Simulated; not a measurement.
# Simulated STM of Ir(100)-p(2x2)-Sn surface alloy

Aim: Tersoff-Hamann images and vacuum spectra of Ir(100)-p(2x2)-Sn surface alloy.

Program: an electronic-structure code. Level of theory: plane-wave DFT, PBEsol, built-in PAW, in the first sound run; inputs show where later runs differ. Results are calculated unless marked as measured.

### Step 1. Starting point

The cell holds 16 atoms: 15 Ir and 1 Sn. Its edges and angles: a = 5.431 Å, b = 5.431 Å, c = 23.060 Å, α = 90.0°, β = 90.0°, γ = 90.0°. Vacuum lies along c.

As a file:

```cif
data_structure
_symmetry_space_group_name_H-M 'P 1'
_symmetry_Int_Tables_number 1
_cell_length_a 5.4306
_cell_length_b 5.4306
_cell_length_c 23.0600
_cell_angle_alpha 90.000
_cell_angle_beta 90.000
_cell_angle_gamma 90.000
_cell_volume 680.07
loop_
_atom_site_label
_atom_site_type_symbol
_atom_site_fract_x
_atom_site_fract_y
_atom_site_fract_z
_atom_site_occupancy
Ir1 Ir 0.25000 0.25000 0.36860 1
Ir2 Ir 0.25000 0.75000 0.36860 1
Ir3 Ir 0.75000 0.25000 0.36860 1
Ir4 Ir 0.75000 0.75000 0.36860 1
Ir5 Ir 0.00000 0.00000 0.45186 1
Ir6 Ir 0.00000 0.50000 0.45186 1
Ir7 Ir 0.50000 0.00000 0.45186 1
Ir8 Ir 0.50000 0.50000 0.45186 1
Ir9 Ir 0.25000 0.25000 0.53513 1
Ir10 Ir 0.25000 0.75000 0.53513 1
Ir11 Ir 0.75000 0.25000 0.53513 1
Ir12 Ir 0.75000 0.75000 0.53513 1
Ir13 Ir 0.00000 0.00000 0.61839 1
Ir14 Ir 0.00000 0.50000 0.61839 1
Ir15 Ir 0.50000 0.00000 0.61839 1
Sn16 Sn 0.50000 0.50000 0.63140 1
```

### Step 2. Relaxation

The structure is relaxed first, because levels and dipoles at a surface follow the positions of the outer atoms.

Contents of input.yaml:

```yaml
crystal:
  lattice:
    - [5.4305800795, 0.0, 0.0]
    - [0.0, 5.4305800795, 0.0]
    - [0.0, 0.0, 23.06]
  atoms:
    - { symbol: Ir, position: [0.25, 0.25, 0.3686036427] }
    - { symbol: Ir, position: [0.25, 0.75, 0.3686036427] }
    - { symbol: Ir, position: [0.75, 0.25, 0.3686036427] }
    - { symbol: Ir, position: [0.75, 0.75, 0.3686036427] }
    - { symbol: Ir, position: [0.0, 0.0, 0.4518647008] }
    - { symbol: Ir, position: [0.0, 0.5, 0.4518647008] }
    - { symbol: Ir, position: [0.5, 0.0, 0.4518647008] }
    - { symbol: Ir, position: [0.5, 0.5, 0.4518647008] }
    - { symbol: Ir, position: [0.25, 0.25, 0.5351257589] }
    - { symbol: Ir, position: [0.25, 0.75, 0.5351257589] }
    - { symbol: Ir, position: [0.75, 0.25, 0.5351257589] }
    - { symbol: Ir, position: [0.75, 0.75, 0.5351257589] }
    - { symbol: Ir, position: [0.0, 0.0, 0.618386817] }
    - { symbol: Ir, position: [0.0, 0.5, 0.618386817] }
    - { symbol: Ir, position: [0.5, 0.0, 0.618386817] }
    - { symbol: Sn, position: [0.5, 0.5, 0.6313963573] }
kpoints:
  mp_grid: { grid: [5, 5, 1] }
hamiltonian:
  xc: pbesol
scf:
  occupations: { method: fermi_dirac, width: 0.1 }
  convergence: { dr2_threshold: 1.0e-08 }
efield:
  axis: 3
  dipole_correction: true
  ramp_position: 0.97
  ramp_width: 0.06
relax:
  f_tol: 0.015
  max_steps: 90
  constraints: [{ sites: [0, 1, 2, 3, 4, 5, 6, 7] }]
output:
  write_potential: true
  write_density: true
  volumetric_format: npy
```

Run with:

```console
$ dft run input.yaml --threads 4 --pin off --max-ram 6144MiB --backend cpu --events-out ev --progress --plain --runs-dir out
```

Numbers of over 12 decimals in the logs are rounded to 6 here.

The program printed:

```text
Engine: dft, aarch64-unknown-linux-gnu
Pseudopotentials: kind: paw
Pseudopotential: Ir, paw, valence charge 17, recommended cutoff 420 eV (normal), Ir.paw
Pseudopotential: Sn, paw, valence charge 14, recommended cutoff 420 eV (normal), Sn.paw
Functional definition: PBEsol
  exchange = pbesol_x
  correlation = pbesol_c
Crystal: 16 atoms, lattice volume = 680.067 Å³
Basis set: ecut = 420 eV, 13281 PW (Γ), exchange–correlation on 80×80×320 points (8 copies of the dense FFT grid, shifted against one another)
Bands: 162, of which v1, the nominal top of the filled ones, is band 135 counted from 1 (134 counted from 0)
Symmetry: 8 space group operations
Space group: P4mm (ITA 99), of the structure as read, at distance tolerance 8.8e-5 Å
k-points: 6 of 25
Non-local potential: Ir, projectors of the file, l = 0: 3, l = 1: 2, l = 2: 2, l = 3: 1
Non-local potential: Sn, projectors of the file, l = 0: 2, l = 1: 2, l = 2: 2, l = 3: 2
PAW form: soft (Blöchl's): semilocal exchange-correlation on the pseudo side does not see the compensation charge
PAW frozen core: Ir, regenerated for the run's functional, and the local potential with it (the file was generated under x = pbe(κ = 0.804, μ = 0.219515), c = pbe(β = 0.066725))
PAW frozen core: Sn, regenerated for the run's functional, and the local potential with it (the file was generated under x = pbe(κ = 0.804, μ = 0.219515), c = pbe(β = 0.066725))
PAW one-centre angular grid: Ir, 590 points (default); XC on 64 Gauss nodes
PAW one-centre angular grid: Sn, 590 points (default); XC on 64 Gauss nodes
Initial density: superposition of atomic densities (neutral atoms: chi_scale 0, normalization atom), corrected by the library's trained network
Initial wavefunctions: pseudopotential atomic-orbital guess
Functional: x = pbesol(κ = 0.804, μ = 0.123457), c = pbesol(β = 0.046)
SCF iter   1: F=—  HF=-182925.080438 eV  |F-HF|=—  |Δ(HF+E_count)|=         —  Δρ=8.10e-3  dr2=2.05e0  ethr=1.77e-3  p=0.074 e·Å  D=1.97e-2 V/Å  ΔV_dip=-0.45 eV  dr2_dipole=3.05e-2  V_vac-E_F(+/−)=4.86/5.31 eV  ⟨swp⟩=9.0  Hψ=4350  notcnv=0  defer=13
efield: sawtooth ramp at fractional position 0.9700 (set: `efield.ramp_position`, or a place that a band, a saddle search or an elastic batch's reference lends), width 0.0600; the density the first Hamiltonian is built on has a dipole p = 0.074 e·Å; the dipole correction subtracts the counter field D = 1.97e-2 V/Å, which shifts the + side's vacuum level by -0.45 eV against the − side's; the planar-averaged density in the ramp window peaks in size at 7.2e-6 e/Å³
preconditioner: auto → LDOS  [metal: Δε(μ)=0.020 eV  Ē_g=7.236 eV  σ=0.100 eV  W_gap=0.05  n_scr=140 (ndim 8)  ℏωp=17.4 eV  f_vac=0.587  D(μ)=18.51/eV (n_scr^D=112)  β→1.0]
SCF iter   2: F=—  HF=-182924.986351 eV  |F-HF|=—  |Δ(HF+E_count)|=   9.41e-2  Δρ=3.37e-3  dr2=8.70e-2  ethr=7.62e-4  p=0.063 e·Å  D=1.67e-2 V/Å  ΔV_dip=-0.39 eV  dr2_dipole=1.39e-3  V_vac-E_F(+/−)=5.22/5.61 eV  ⟨swp⟩=2.8  Hψ=1593  notcnv=0  defer=26
SCF iter   3: F=—  HF=-182924.977885 eV  |F-HF|=—  |Δ(HF+E_count)|=   8.47e-3  Δρ=1.31e-3  dr2=2.70e-2  ethr=3.23e-5  p=0.069 e·Å  D=1.83e-2 V/Å  ΔV_dip=-0.42 eV  dr2_dipole=5.06e-4  V_vac-E_F(+/−)=5.16/5.59 eV  ⟨swp⟩=3.8  Hψ=2390  notcnv=0  defer=26
SCF iter   4: F=—  HF=-182924.972895 eV  |F-HF|=—  |Δ(HF+E_count)|=   4.99e-3  Δρ=3.53e-4  dr2=1.90e-3  ethr=1.00e-5  p=0.070 e·Å  D=1.86e-2 V/Å  ΔV_dip=-0.43 eV  dr2_dipole=2.54e-5  V_vac-E_F(+/−)=5.20/5.62 eV  ⟨swp⟩=2.0  Hψ=1393  notcnv=0  defer=26
SCF iter   5: F=—  HF=-182924.972639 eV  |F-HF|=—  |Δ(HF+E_count)|=   2.57e-4  Δρ=1.31e-4  dr2=4.07e-4  ethr=7.05e-7  p=0.071 e·Å  D=1.88e-2 V/Å  ΔV_dip=-0.43 eV  dr2_dipole=6.14e-6  V_vac-E_F(+/−)=5.20/5.64 eV  ⟨swp⟩=3.2  Hψ=2070  notcnv=0  defer=26
SCF iter   6: F=—  HF=-182924.972622 eV  |F-HF|=—  |Δ(HF+E_count)|=   1.72e-5  Δρ=4.58e-5  dr2=4.02e-5  ethr=1.51e-7  p=0.072 e·Å  D=1.91e-2 V/Å  ΔV_dip=-0.44 eV  dr2_dipole=4.31e-8  V_vac-E_F(+/−)=5.21/5.65 eV  ⟨swp⟩=2.0  Hψ=1363  notcnv=0  defer=26
SCF iter   7: F=—  HF=-182924.972639 eV  |F-HF|=—  |Δ(HF+E_count)|=   1.73e-5  Δρ=1.61e-5  dr2=3.66e-6  ethr=1.50e-8  p=0.072 e·Å  D=1.92e-2 V/Å  ΔV_dip=-0.44 eV  dr2_dipole=2.90e-7  V_vac-E_F(+/−)=5.21/5.65 eV  ⟨swp⟩=2.0  Hψ=1387  notcnv=0  defer=26
SCF iter   8: F=—  HF=-182924.972000 eV  |F-HF|=—  |Δ(HF+E_count)|=   6.39e-4  Δρ=5.60e-6  dr2=4.69e-7  ethr=1.36e-9  p=0.072 e·Å  D=1.92e-2 V/Å  ΔV_dip=-0.44 eV  dr2_dipole=5.11e-8  V_vac-E_F(+/−)=5.21/5.65 eV  ⟨swp⟩=2.8  Hψ=2008  notcnv=0  defer=26
SCF iter   9: F=—  HF=-182924.972000 eV  |F-HF|=—  |Δ(HF+E_count)|=   4.12e-7  Δρ=1.96e-6  dr2=3.72e-8  ethr=1.74e-10  p=0.072 e·Å  D=1.93e-2 V/Å  ΔV_dip=-0.44 eV  dr2_dipole=5.58e-9  V_vac-E_F(+/−)=5.21/5.65 eV  ⟨swp⟩=2.2  Hψ=1433  notcnv=0  defer=26
SCF iter  10: F=-182924.972000 eV  HF=-182924.972000 eV  |F-HF|=2.23e-8  |Δ(HF+E_count)|=   1.23e-7  Δρ=8.14e-7  dr2=7.40e-9  ethr=3.72e-12  p=0.072 e·Å  D=1.93e-2 V/Å  ΔV_dip=-0.44 eV  dr2_dipole=3.05e-10  V_vac-E_F(+/−)=5.21/5.65 eV  ⟨swp⟩=10.7  Hψ=6912  notcnv=0
SCF 1 converged in 10 iterations: F = -182924.972000 eV  dr2 = 7.40e-9
  greatest PAW one-centre occupation: 1.000 electrons in one spin orbital (limit 2), on the Ir atom at site 7 (counted from 0), in its partial waves of l = 0
relax step   1: F+E_penalty+E_count = -182924.97200039 eV  Δ(F+E_penalty+E_count) = +0.000e0 eV  max|allowed force component| = 9.602e-1 eV/Å  Δτ_max = 0.0000 Å  (10 SCF iters, accepted)
Initial density: handed on by an earlier stage of this run
Initial wavefunctions: those handed on with the density
iter 1 solved again at ethr=1.39e-3 eV; its pass at ethr=3.10e-3 eV (dr2=3.74e0 eV) is discarded
SCF iter   1: F=—  HF=-182925.182617 eV  |F-HF|=—  |Δ(HF+E_count)|=         —  Δρ=9.48e-3  dr2=3.81e0  ethr=1.39e-3  p=0.072 e·Å  D=1.93e-2 V/Å  ΔV_dip=-0.44 eV  dr2_dipole=1.33e0  V_vac-E_F(+/−)=5.16/5.61 eV  ⟨swp⟩=1.3  Hψ=3626  notcnv=0  defer=18
efield: sawtooth ramp at fractional position 0.9700 (set: `efield.ramp_position`, or a place that a band, a saddle search or an elastic batch's reference lends), width 0.0600; the density the first Hamiltonian is built on has a dipole p = 0.072 e·Å; the dipole correction subtracts the counter field D = 1.93e-2 V/Å, which shifts the + side's vacuum level by -0.44 eV against the − side's; the planar-averaged density in the ramp window peaks in size at 2.6e-6 e/Å³
preconditioner: auto → LDOS  [metal: Δε(μ)=0.026 eV  Ē_g=7.388 eV  σ=0.100 eV  W_gap=0.07  n_scr=140 (ndim 8)  ℏωp=17.4 eV  f_vac=0.590  D(μ)=18.07/eV (n_scr^D=112)  β→1.0]
[...]
SCF iter   8: F=—  HF=-182925.163202 eV  |F-HF|=—  |Δ(HF+E_count)|=   6.86e-7  Δρ=1.93e-6  dr2=3.67e-8  ethr=1.41e-10  p=0.104 e·Å  D=2.75e-2 V/Å  ΔV_dip=-0.64 eV  dr2_dipole=3.16e-9  V_vac-E_F(+/−)=5.01/5.65 eV  ⟨swp⟩=2.2  Hψ=1485  notcnv=0  defer=24
SCF iter   9: F=-182925.163202 eV  HF=-182925.163202 eV  |F-HF|=3.18e-8  |Δ(HF+E_count)|=   1.34e-7  Δρ=7.70e-7  dr2=5.36e-9  ethr=3.72e-12  p=0.104 e·Å  D=2.75e-2 V/Å  ΔV_dip=-0.64 eV  dr2_dipole=1.06e-10  V_vac-E_F(+/−)=5.01/5.65 eV  ⟨swp⟩=10.3  Hψ=6947  notcnv=0
SCF 3 converged in 9 iterations: F = -182925.163202 eV  dr2 = 5.36e-9
relax step   3: F+E_penalty+E_count = -182925.16320222 eV  Δ(F+E_penalty+E_count) = -8.764e-2 eV  max|allowed force component| = 8.744e-2 eV/Å  Δτ_max = 0.0805 Å  (9 SCF iters, accepted)
[...]
relax step   4: F+E_penalty+E_count = -182925.16452326 eV  Δ(F+E_penalty+E_count) = -1.321e-3 eV  max|allowed force component| = 4.287e-2 eV/Å  Δτ_max = 0.0366 Å  (7 SCF iters, accepted)
SCF iter   1: F=—  HF=-182925.165450 eV  |F-HF|=—  |Δ(HF+E_count)|=         —  Δρ=1.46e-4  dr2=3.57e-4  ethr=1.04e-6  p=0.099 e·Å  D=2.65e-2 V/Å  ΔV_dip=-0.61 eV  dr2_dipole=1.09e-4  V_vac-E_F(+/−)=5.04/5.65 eV  ⟨swp⟩=3.0  Hψ=2174  notcnv=0  defer=24
efield: sawtooth ramp at fractional position 0.9700 (set: `efield.ramp_position`, or a place that a band, a saddle search or an elastic batch's reference lends), width 0.0600; the density the first Hamiltonian is built on has a dipole p = 0.099 e·Å; the dipole correction subtracts the counter field D = 2.65e-2 V/Å, which shifts the + side's vacuum level by -0.61 eV against the − side's; the planar-averaged density in the ramp window peaks in size at 2.4e-6 e/Å³
preconditioner: auto → LDOS  [metal: Δε(μ)=0.034 eV  Ē_g=7.309 eV  σ=0.100 eV  W_gap=0.09  n_scr=140 (ndim 8)  ℏωp=17.4 eV  f_vac=0.588  D(μ)=18.73/eV (n_scr^D=120)  β→1.0]
SCF iter   2: F=—  HF=-182925.165408 eV  |F-HF|=—  |Δ(HF+E_count)|=   4.16e-5  Δρ=6.45e-5  dr2=4.16e-5  ethr=1.33e-7  p=0.101 e·Å  D=2.68e-2 V/Å  ΔV_dip=-0.62 eV  dr2_dipole=3.33e-9  V_vac-E_F(+/−)=5.03/5.65 eV  ⟨swp⟩=2.0  Hψ=1345  notcnv=0  defer=24
SCF iter   3: F=—  HF=-182925.165416 eV  |F-HF|=—  |Δ(HF+E_count)|=   7.74e-6  Δρ=2.74e-5  dr2=9.74e-6  ethr=1.55e-8  p=0.101 e·Å  D=2.68e-2 V/Å  ΔV_dip=-0.62 eV  dr2_dipole=8.53e-9  V_vac-E_F(+/−)=5.03/5.65 eV  ⟨swp⟩=3.0  Hψ=1504  notcnv=0  defer=24
SCF iter   4: F=—  HF=-182925.164803 eV  |F-HF|=—  |Δ(HF+E_count)|=   6.13e-4  Δρ=5.02e-6  dr2=2.55e-7  ethr=3.62e-9  p=0.101 e·Å  D=2.68e-2 V/Å  ΔV_dip=-0.62 eV  dr2_dipole=1.35e-9  V_vac-E_F(+/−)=5.03/5.65 eV  ⟨swp⟩=2.3  Hψ=1462  notcnv=0  defer=24
SCF iter   5: F=—  HF=-182925.164803 eV  |F-HF|=—  |Δ(HF+E_count)|=   1.17e-7  Δρ=2.05e-6  dr2=7.04e-8  ethr=9.49e-11  p=0.101 e·Å  D=2.68e-2 V/Å  ΔV_dip=-0.62 eV  dr2_dipole=1.59e-10  V_vac-E_F(+/−)=5.03/5.65 eV  ⟨swp⟩=3.0  Hψ=1809  notcnv=0  defer=24
SCF iter   6: F=-182925.164803 eV  HF=-182925.164803 eV  |F-HF|=1.10e-8  |Δ(HF+E_count)|=   6.80e-8  Δρ=6.67e-7  dr2=8.06e-9  ethr=3.72e-12  p=0.101 e·Å  D=2.68e-2 V/Å  ΔV_dip=-0.62 eV  dr2_dipole=2.68e-11  V_vac-E_F(+/−)=5.03/5.65 eV  ⟨swp⟩=8.8  Hψ=7127  notcnv=0
SCF 5 converged in 6 iterations: F = -182925.164803 eV  dr2 = 8.06e-9
relax step   5: F+E_penalty+E_count = -182925.16480319 eV  Δ(F+E_penalty+E_count) = -2.799e-4 eV  max|allowed force component| = 2.098e-3 eV/Å  Δτ_max = 0.0114 Å  (6 SCF iters, accepted)
NSCF: frozen V_eff on 6 k-points
the band table was solved once a step of the walk had ended and its energy, with any forces and stress, was formed, with the checks that follow a solve (4452 applications of the Hamiltonian). They found nothing against the state; the energy, forces and stress were not computed again (output.eigenvalues in the input reference)
SCF converged after 6 iterations
Free energy (F): -182925.164803 eV
Harris-Foulkes:  -182925.164803 eV  (|F-HF|=1.10e-8)
Internal energy: -182924.548160 eV  (E = F + TS)
E sigma→0 (E₀):  -182924.856481 eV
Entropy (-TS):   -0.616644 eV (-38.540 meV/atom)
Fermi energy:    4.879892 eV
Dipole field:    D = 0.026825 V/Å  (p = 0.100816 e·Å, saw-weighted, corrected)
Work function:   Φ+ = 5.0299 eV   Φ− = 5.6485 eV
Levels:          The Fermi level and band energies are counted from a zero that moves with the ramp; work functions are not
--- Per-component energies (eV) ---
  E_band       = -6607.662891
  E_kinetic    = 9514.531284
  E_local      = -403488.592201  (includes V_loc(G=0)·N_el)
  E_nonlocal   = 1115.983071
  E_hartree    = 197347.205148
  E_xc         = -4358.355897
  E_vxc        = -4567.921330  (∫ρ·V_xc dr)
  E_paw        = -140399.065290  (= ΣΔE_a)
  E_vpaw       = -3877.396289  (= ΣTr[D̂ρ^β])
  E_aug_tail   = 0.000807  (compensation charges beyond the density's cutoff)
  E_efield     = 0.001352  (sawtooth field / dipole correction)
  E_vefield    = 1.312191  (∫n·V_field dr)
  E_ewald      = 157339.479454
  E_core_change = 4.264112  (= ΣΔE_core)
  E_smearing   = -0.616644  (= −TS)
  E_closure    = -0.000000  (closes the sum)
  Σ components = -182925.164803   (vs F -182925.164803, Δ=0.00e0)
--- Forces (eV/Å), atoms counted from 1 ---
  atom   1  Ir    -0.02030125    -0.02030125     1.04323744
  atom   2  Ir    -0.02030125     0.02030125     1.04323744
  atom   3  Ir     0.02030125    -0.02030125     1.04323744
  atom   4  Ir     0.02030125     0.02030125     1.04323744
  atom   5  Ir    -0.00000000     0.00000000    -1.29465352
  atom   6  Ir     0.00000000     0.00000000    -1.02694780
  atom   7  Ir     0.00000000     0.00000000    -1.02694780
  atom   8  Ir    -0.00000000     0.00000000    -0.83154883
  atom   9  Ir    -0.00066056    -0.00066056     0.00209842
  atom  10  Ir    -0.00066056     0.00066056     0.00209842
  atom  11  Ir     0.00066056    -0.00066056     0.00209842
  atom  12  Ir     0.00066056     0.00066056     0.00209842
  atom  13  Ir     0.00000000     0.00000000    -0.00065204
  atom  14  Ir     0.00000000     0.00000000    -0.00113551
  atom  15  Ir     0.00000000     0.00000000    -0.00113551
  atom  16  Sn    -0.00000000     0.00000000     0.00171199
  max |Σ_I F_I| component: 3.44e-5 eV/Å
--- Band table (eV; the first three rows and the last of 6) ---
  k-point 0: bands = [... 131 lower, 5.0198, 5.2698, 5.4497, 5.4497, 5.5370, 5.7488, 5.7705, 5.7871, ... 23 higher]
  k-point 1: bands = [... 131 lower, 4.8991, 5.1037, 5.2075, 5.2769, 5.3467, 5.4909, 5.5920, 5.6071, ... 23 higher]
  k-point 2: bands = [... 131 lower, 4.5840, 4.6666, 4.7169, 4.9476, 5.0555, 5.1804, 5.1853, 5.4810, ... 23 higher]
  k-point 5: bands = [... 131 lower, 4.0065, 4.1205, 4.1785, 4.3521, 4.5375, 4.6014, 4.7676, 4.7717, ... 23 higher]
--- Relaxed structure (5 steps of the walk, 5 accepted, 0 SCFs on fresh bases) ---
  F+E_penalty+E_count = -182925.16480319 eV   max|allowed force component| = 2.098e-3 eV/Å
  atoms:
    - { symbol: Ir, position: [0.25, 0.25, 0.3686036427] }
    - { symbol: Ir, position: [0.25, 0.750000, 0.3686036427] }
    - { symbol: Ir, position: [0.750000, 0.25, 0.3686036427] }
    - { symbol: Ir, position: [0.750000, 0.750000, 0.3686036427] }
    - { symbol: Ir, position: [0.0, 0.0, 0.4518647008] }
    - { symbol: Ir, position: [0.0, 0.5, 0.4518647008] }
    - { symbol: Ir, position: [0.5, 0.0, 0.4518647008] }
    - { symbol: Ir, position: [0.5, 0.5, 0.4518647008] }
    - { symbol: Ir, position: [0.250041, 0.250041, 0.534355] }
    - { symbol: Ir, position: [0.250041, 0.749959, 0.534355] }
    - { symbol: Ir, position: [0.749959, 0.250041, 0.534355] }
    - { symbol: Ir, position: [0.749959, 0.749959, 0.534355] }
    - { symbol: Ir, position: [0, 0.0, 0.613376] }
    - { symbol: Ir, position: [0, 0.5, 0.614383] }
    - { symbol: Ir, position: [0.5, 0.0, 0.614383] }
    - { symbol: Sn, position: [0.5, 0.5, 0.638478] }
```

Wall time 93 s (4 threads of Arm Neoverse V2, shared host); peak memory 2.4 GiB.

The steps of the relaxation:

```
step  energy less that of the first step (eV)  largest force component (eV/Å)
   1                                   0.0000                          0.9602
   2                                  -0.1036                          0.8846
   3                                  -0.1912                          0.0874
   4                                  -0.1925                          0.0429
   5                                  -0.1928                          0.0021
```

The run keeps the 8 symmetry operations that it works with, so distortions that break them were not tested.

The atoms that moved most (Å):

```
atom     dx     dy      dz  length
Sn16  0.000  0.000   0.163   0.163
Ir13  0.000  0.000  -0.116   0.116
Ir14  0.000  0.000  -0.092   0.092
Ir15  0.000  0.000  -0.092   0.092
 Ir9  0.000  0.000  -0.018   0.018
Ir10  0.000  0.000  -0.018   0.018
Ir11  0.000  0.000  -0.018   0.018
Ir12  0.000  0.000  -0.018   0.018
```

Numbers from this step:

| Quantity | Value |
| --- | --- |
| energy at zero smearing | -182924.8565 eV |
| work function, upper face | 5.030 eV |
| work function, lower face | 5.648 eV |
| dipole along the normal | 0.1008 e·Å |
| step between the vacuum levels | -0.6186 eV |

The relaxation took 5 steps and lowered the energy by 0.19 eV; the largest force on the free atoms ends at 0.0021 eV/Å.

The work function of the upper face is 5.03 eV.

(Continued in part 2 of 3.)

[Logs are printed without paths, hosts, clocks, repeated set-up lines and the standing remarks that a program may print on its own settings, such as how far it seeks lower states.]

[Hosts, paths, dates, database ids (printed as entryN), source tags and the programs' standing remarks are cut or masked in the printed files.]
